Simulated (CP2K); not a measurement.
# Inner-shell spectrum of 2-methylpyrrole

Wanted: line positions and strengths at the C K edge of 2-methylpyrrole.

Calculated with CP2K 2026.2; linear-response TDDFT with core-valence separation, all-electron GAPW.

## (1) The structure

Bond lengths: C1–C2 1.483 Å, C2–C3 1.381 Å, C3–C4 1.415 Å, C4–C5 1.376 Å, C2–N6 1.374 Å, C5–N6 1.370 Å, C1–H7 1.095 Å, C1–H8 1.095 Å, C1–H9 1.095 Å, C3–H10 1.083 Å, C4–H11 1.082 Å, C5–H12 1.082 Å, N6–H13 1.012 Å. Angles: C1–C2–C3 130.9°, C1–C2–N6 121.7°, C3–C2–N6 107.4°, C2–C1–H7 110.6°, C2–C1–H8 111.0°, C2–C1–H9 110.6°, H7–C1–H8 108.0°, H7–C1–H9 108.5°, H8–C1–H9 108.0°, C2–C3–C4 107.7°, C2–C3–H10 125.8°, C4–C3–H10 126.6°, C3–C4–C5 107.3°, C3–C4–H11 126.9°.

## (2) Relaxing the start structure

The start structure is a rough guess, built from the bonding pattern.

Contents of run.inp:

```
&GLOBAL
  PROJECT mol
  RUN_TYPE GEO_OPT
  PRINT_LEVEL LOW
  PREFERRED_DIAG_LIBRARY SCALAPACK
&END GLOBAL
&MOTION
  &GEO_OPT
    OPTIMIZER BFGS
    MAX_ITER 60
    MAX_FORCE 6.0E-4
    MAX_DR 6.0E-3
    RMS_DR 3.0E-3
  &END GEO_OPT
&END MOTION
&FORCE_EVAL
  &DFT
    BASIS_SET_FILE_NAME BASIS_MOLOPT_UZH
    POTENTIAL_FILE_NAME POTENTIAL_UZH
    CHARGE 0
    &MGRID
      CUTOFF 320
      REL_CUTOFF 40
    &END MGRID
    &SCF
      EPS_SCF 1.0E-6
      MAX_SCF 60
    &END SCF
    &XC
      &XC_FUNCTIONAL PBE
      &END XC_FUNCTIONAL
    &END XC
  &END DFT
  &SUBSYS
    &CELL
      ABC 12 12 12
      PERIODIC XYZ
    &END CELL
    &TOPOLOGY
      &CENTER_COORDINATES
      &END CENTER_COORDINATES
    &END TOPOLOGY
    &COORD
      C     1.639600   -0.490400    0.881100
      C     0.401000   -0.141300    0.143600
      C     0.038200   -0.364200   -1.169600
      C    -1.257100    0.174800   -1.354300
      C    -1.651800    0.712500   -0.150800
      N    -0.640500    0.516700    0.752600
      H     2.126500    0.412100    1.264100
      H     2.350800   -1.009300    0.230400
      H     1.411600   -1.147500    1.726400
      H     0.642400   -0.862800   -1.916900
      H    -1.838400    0.170700   -2.267100
      H    -2.563400    1.216700    0.140200
      H    -0.658900    0.812000    1.720200
    &END COORD
    &KIND C
      BASIS_SET TZV2P-MOLOPT-PBE-GTH-q4
      POTENTIAL GTH-PBE-q4
    &END KIND
    &KIND N
      BASIS_SET TZV2P-MOLOPT-PBE-GTH-q5
      POTENTIAL GTH-PBE-q5
    &END KIND
    &KIND H
      BASIS_SET TZV2P-MOLOPT-PBE-GTH-q1
      POTENTIAL GTH-PBE-q1
    &END KIND
  &END SUBSYS
&END FORCE_EVAL
```

The run is started by

```
$ OMP_NUM_THREADS=2 cp2k.psmp -i run.inp -o run.out
```

Numbers of over 12 decimals in the logs are rounded to 6 here.

The program printed:

```text
 [... set-up and first SCF ...]
    16 DIIS/Diag.  0.43E-06    1.0     0.00000069       -42.5415557938 -4.26E-13
  *** SCF run converged in    16 steps ***
  Electronic density on regular grids:        -32.0000000001       -0.0000000001
  Core density on regular grids:               31.9999999977       -0.0000000023
  Total charge density on r-space grids:       -0.0000000024
  Total charge density g-space grids:          -0.0000000024
  Overlap energy of the core charge distribution:               3.03047e-06
[...]
Total charge density on r-space grids:       -0.0000000023
  Total charge density g-space grids:          -0.0000000023
  Overlap energy of the core charge distribution:               2.70327e-06
  Self energy of the core charge distribution:               -101.350217
  Core Hamiltonian energy:                                     31.747127
  Hartree energy:                                              40.824333
  Exchange-correlation energy:                                -13.763770
  Total energy:                                               -42.542524
 ENERGY| Total FORCE_EVAL ( QS ) energy [hartree]            -42.542524
```

Run time: 3.1 min. Hardware: 2 threads of Arm Neoverse V2, shared host; peak memory 1 GiB.

The optimisation converged. Bond lengths (Å): C1–C2 1.494, C2–C3 1.387, C2–N6 1.382, C3–C4 1.427, C4–C5 1.382, C5–N6 1.383, C–H 1.084 to 1.101, N–H 1.013.

## (3) C K edge, PBEh(45%), aug-cc-pVDZ

One atom of each bonding pattern is excited: C1 (bonded to C and 3 H), C2 (bonded to 2 C and N), C3 (bonded to 2 C and H), C4 (bonded to 2 C and H) and C5 (bonded to C, N and H).

Contents of run.inp:

```
&GLOBAL
  PROJECT mol
  RUN_TYPE ENERGY
  PRINT_LEVEL LOW
  PREFERRED_DIAG_LIBRARY SCALAPACK
&END GLOBAL
&FORCE_EVAL
  &DFT
    BASIS_SET_FILE_NAME EMSL_BASIS_SETS
    POTENTIAL_FILE_NAME POTENTIAL
    AUTO_BASIS RI_XAS MEDIUM
    CHARGE 0
    &MGRID
      CUTOFF 300
      REL_CUTOFF 50
      NGRIDS 5
    &END MGRID
    &QS
      METHOD GAPW
    &END QS
    &POISSON
      PERIODIC NONE
      PSOLVER WAVELET
    &END POISSON
    &SCF
      SCF_GUESS ATOMIC
      EPS_SCF 1.0E-07
      MAX_SCF 60
    &END SCF
    &XC
      &XC_FUNCTIONAL
        &HYB_GGA_XC_PBEH
          _BETA 0.45
        &END HYB_GGA_XC_PBEH
      &END XC_FUNCTIONAL
      &HF
        FRACTION 0.45
        &MEMORY
          MAX_MEMORY 4800
        &END MEMORY
      &END HF
    &END XC
    &XAS_TDP
      &DONOR_STATES
        DEFINE_EXCITED BY_INDEX
        ATOM_LIST 1 2 3 4 5
        STATE_TYPES 1s 1s 1s 1s 1s
        N_SEARCH 6
        LOCALIZE
      &END DONOR_STATES
      TAMM_DANCOFF T
      N_EXCITED 30
      GRID C 150 200
      &KERNEL
        RI_REGION 3
        &XC_FUNCTIONAL
          &HYB_GGA_XC_PBEH
            _BETA 0.45
          &END HYB_GGA_XC_PBEH
        &END XC_FUNCTIONAL
        &EXACT_EXCHANGE
          FRACTION 0.45
        &END EXACT_EXCHANGE
      &END KERNEL
    &END XAS_TDP
    &LOCALIZE
    &END LOCALIZE
  &END DFT
  &SUBSYS
    &CELL
      ABC 13 13 13
      PERIODIC NONE
    &END CELL
    &TOPOLOGY
      &CENTER_COORDINATES
      &END CENTER_COORDINATES
    &END TOPOLOGY
    &COORD
      C     1.651343   -0.481259    0.895840
      C     0.405330   -0.137476    0.147331
      C     0.040272   -0.363052   -1.171511
      C    -1.269558    0.169738   -1.366131
      C    -1.678539    0.710357   -0.161777
      N    -0.654493    0.516427    0.746558
      H     2.163678    0.412102    1.286147
      H     2.352001   -0.998689    0.229907
      H     1.453316   -1.148097    1.749844
      H     0.655884   -0.863988   -1.911644
      H    -1.847368    0.161019   -2.284156
      H    -2.595913    1.210894    0.124824
      H    -0.675951    0.812023    1.714767
    &END COORD
    &KIND C
      BASIS_SET aug-cc-pVDZ
      POTENTIAL ALL
    &END KIND
    &KIND N
      BASIS_SET aug-cc-pVDZ
      POTENTIAL ALL
    &END KIND
    &KIND H
      BASIS_SET aug-cc-pVDZ
      POTENTIAL ALL
    &END KIND
  &END SUBSYS
&END FORCE_EVAL
```

The program printed:

```text
[banner, memory and clock lines left out]
 [... set-up lines ...]
 [... banner ...]
 TOTAL NUMBERS AND MAXIMUM NUMBERS
  Total number of            - Atomic kinds:                                   3
                             - Atoms:                                         13
                             - Shell sets:                                    83
                             - Shells:                                        89
                             - Primitive Cartesian functions:                151
                             - Cartesian basis functions:                    213
                             - Spherical basis functions:                    201
  Maximum angular momentum of the orbital basis functions:                     2
 SCF PARAMETERS         Density guess:                                    ATOMIC
                        max_scf:                                              60
                        max_scf_history:                                       0
                        max_diis:                                              4
                        eps_scf:                                        1.00E-07
                        eps_scf_history:                                0.00E+00
                        eps_diis:                                       1.00E-01
                        eps_eigval:                                     1.00E-05
                        level_shift [a.u.]:                             0.000000
                        Mixing method:                           DIRECT_P_MIXING
                        No outer SCF
 Extrapolation method: initial_guess
 Number of electrons:                                                         44
 Number of occupied orbitals:                                                 22
 Number of molecular orbitals:                                                22
 Number of orbital functions:                                                201
 Number of independent orbital functions:                                    201
 SCF WAVEFUNCTION OPTIMIZATION
  Step     Update method      Time    Convergence         Total energy    Change
     1 P_Mix/Diag. 0.40E+00   17.1     1.60450243      -251.2220163656 -2.51E+02
     2 P_Mix/Diag. 0.40E+00    3.7     0.93554623      -250.1918420573  1.03E+00
     3 P_Mix/Diag. 0.40E+00    3.3     0.57109690      -249.7233321904  4.69E-01
     4 P_Mix/Diag. 0.40E+00    3.3     0.34902161      -249.5001261639  2.23E-01
     5 P_Mix/Diag. 0.40E+00    3.3     0.21279811      -249.3876990188  1.12E-01
     6 P_Mix/Diag. 0.40E+00    3.3     0.12920336      -249.3281928725  5.95E-02
     7 P_Mix/Diag. 0.40E+00    3.3     0.07807307      -249.2954360890  3.28E-02
     8 DIIS/Diag.  0.17E-02    3.3     0.04630822      -249.2768787172  1.86E-02
     9 DIIS/Diag.  0.96E-04    3.3     0.00022935      -249.2506912412  2.62E-02
    10 DIIS/Diag.  0.50E-04    3.3     0.00029307      -249.2506913081 -6.69E-08
    11 DIIS/Diag.  0.53E-04    3.2     0.00014703      -249.2506913211 -1.30E-08
    12 DIIS/Diag.  0.49E-05    3.3     0.00001525      -249.2506913266 -5.46E-09
    13 DIIS/Diag.  0.30E-05    3.3     0.00000242      -249.2506913267 -9.73E-11
    14 DIIS/Diag.  0.11E-05    3.4     0.00000153      -249.2506913267 -1.85E-11
    15 DIIS/Diag.  0.10E-05    3.4     0.00000045      -249.2506913267 -2.05E-12
    16 DIIS/Diag.  0.11E-06    3.3     0.00000013      -249.2506913267 -5.68E-13
    17 DIIS/Diag.  0.48E-07    3.3     0.00000007      -249.2506913267 -8.53E-14
  *** SCF run converged in    17 steps ***
  Electronic density on regular grids:        -32.7756090414       11.2243909586
  Core density on regular grids:               44.0000000000       -0.0000000000
  Hard and soft densities (Lebedev):         -245.8261753848     -234.6017840809
  Total Rho_soft + Rho1_hard - Rho1_soft      -44.0000003452
  Total charge density (r-space):              -0.0000003452
  Total Rho_soft + Rho0_soft (g-space):        -0.0000004124
  Overlap energy of the core charge distribution:               9.4121e-06
  Self energy of the core charge distribution:               -203.236628
  Core Hamiltonian energy:                                    -40.600116
  Hartree energy:                                              79.842425
  Exchange-correlation energy:                                 -8.424295
  Hartree-Fock Exchange energy:                               -15.749516
  GAPW| Exc from hard and soft atomic rho1:                   -12.208289
  GAPW| local Eh = 1 center integrals:                        -48.874282
  Total energy:                                              -249.250691
  !===========================================================================!
  !                              XAS TDP                                      !
  !    Starting TDDFPT driven X-rays absorption spectroscopy calculations     !
  !===========================================================================!
  # Create and initialize the XAS_TDP environment
 LOCALIZE| The spread relative to a set of orbitals is computed
 LOCALIZE| Orbitals to be localized: Those with index between          1 and        6
 LOCALIZE| Spread defined by the Berry phase operator
 LOCALIZE| Optimal unitary transformation generated by Jacobi algorithm
[...]
[... set-up lines ...]
  XAS_TDP| Exact Exchange Kernel: Yes
  EXACT_EXCHANGE| Scale: 0.450
  EXACT_EXCHANGE| Potential : Coulomb
  EXACT_EXCHANGE| EPS_SCREENING: 1.0E-08
  XAS_TDP| Overlap matrix occupation:  1.00
  # Localizing core orbitals for better identification
    Spread Functional     sum_in -w_i ln(|z_in|^2)    sum_in w_i(1-|z_in|^2)
                          sum_in w_i(1-|z_in|^2)/n
    Initial Spread (Berry) :                 0.7374058272        0.7361061478
                                             0.1226843580
    Localization by iterative Jacobi rotation
    Localization  for spin   1 converged in      2 iterations
    Spread Functional     sum_in -w_i ln(|z_in|^2)    sum_in w_i(1-|z_in|^2)
                          sum_in w_i(1-|z_in|^2)/n
    Total Spread (Berry) :                   0.5631202695        0.5625375814
                                             0.0937562636
  # Diagonalize localized MOs wrt the KS matrix in the subspace of each excited
    atom for better donor state identification.
  # Assign the relevant subset of the    6  lowest energy MOs to excited atoms
                    Associated    Associated        Distance to   MO spread (Ang^2)
  Spin  MO index    atom index     atom kind    MO center (Ang)   -w_i ln(|z_ij|^2)
     1         2             2             C          9.397E-05           2.756E-02
     1         3             5             C          1.013E-04           2.757E-02
     1         4             1             C          1.281E-05           2.757E-02
     1         5             4             C          1.601E-05           2.757E-02
     1         6             3             C          1.636E-05           2.757E-02
  # Integrating the xc kernel on the atomic grids ...
      Excited atom, natoms in RI_REGION:
                 1                    8
                 2                   11
                 3                    9
                 4                    8
                 5                    8
  # Computing the RI 3-center Coulomb integrals ...
  # Computing the RI 3-center Exchange integrals for batch    1(/   3) of 2 atoms of kind: C
  # Start of calculations for donor state of type 1s for atom   3 of kind C
    The following localized MO(s) have been associated with the donor state(s)
    based on the overlap with the components of a minimal STO basis:
                                             Spin   MO index     overlap(sum)
                                                1          6          0.97784
    The next best overlap for spin 1 is 0.00000 for MO with index    1
    Mulliken population analysis retricted to the associated MO(s) yields:
                                                  Spin  MO index     charge
                                                     1         6      0.976
    Calculations done:
    First singlet XAS excitation energy (eV):                282.328374
  # Start of calculations for donor state of type 1s for atom   4 of kind C
    The following localized MO(s) have been associated with the donor state(s)
    based on the overlap with the components of a minimal STO basis:
                                             Spin   MO index     overlap(sum)
                                                1          5          0.98078
    The next best overlap for spin 1 is 0.00000 for MO with index    1
    Mulliken population analysis retricted to the associated MO(s) yields:
                                                  Spin  MO index     charge
                                                     1         5      0.979
    Calculations done:
    First singlet XAS excitation energy (eV):                282.205254
  # Computing the RI 3-center Exchange integrals for batch    2(/   3) of 1 atoms of kind: C
  # Start of calculations for donor state of type 1s for atom   5 of kind C
    The following localized MO(s) have been associated with the donor state(s)
    based on the overlap with the components of a minimal STO basis:
                                             Spin   MO index     overlap(sum)
                                                1          3          0.98571
    The next best overlap for spin 1 is 0.00000 for MO with index    1
    Mulliken population analysis retricted to the associated MO(s) yields:
                                                  Spin  MO index     charge
                                                     1         3      0.985
    Calculations done:
    First singlet XAS excitation energy (eV):                282.666561
  # Computing the RI 3-center Exchange integrals for batch    3(/   3) of 2 atoms of kind: C
  # Start of calculations for donor state of type 1s for atom   1 of kind C
    The following localized MO(s) have been associated with the donor state(s)
    based on the overlap with the components of a minimal STO basis:
                                             Spin   MO index     overlap(sum)
                                                1          4          0.98948
    The next best overlap for spin 1 is 0.00000 for MO with index    1
    Mulliken population analysis retricted to the associated MO(s) yields:
                                                  Spin  MO index     charge
                                                     1         4      0.989
    Calculations done:
    First singlet XAS excitation energy (eV):                283.824501
  # Start of calculations for donor state of type 1s for atom   2 of kind C
    The following localized MO(s) have been associated with the donor state(s)
    based on the overlap with the components of a minimal STO basis:
                                             Spin   MO index     overlap(sum)
                                                1          2          0.98702
    The next best overlap for spin 1 is 0.00000 for MO with index    1
    Mulliken population analysis retricted to the associated MO(s) yields:
                                                  Spin  MO index     charge
                                                     1         2      0.986
    Calculations done:
    First singlet XAS excitation energy (eV):                282.841897
  !===========================================================================!
  !     End of TDDFPT driven X-rays absorption spectroscopy calculations      !
  !===========================================================================!
 ENERGY| Total FORCE_EVAL ( QS ) energy [hartree]           -249.250691
```

Run time: 95 s. Hardware: 2 threads; peak memory 2.1 GiB; 2.8 min of CPU time.

(Continued in part 2 of 3.)

[Banner, clock and machine lines of the logs are left out without a mark of their own.]

[Logs are printed without paths, hosts, clocks, repeated set-up lines and the standing remarks that a program may print on its own settings, such as how far it seeks lower states.]

[Hosts, paths, dates, database ids (printed as entryN), source tags and the programs' standing remarks are cut or masked in the printed files.]
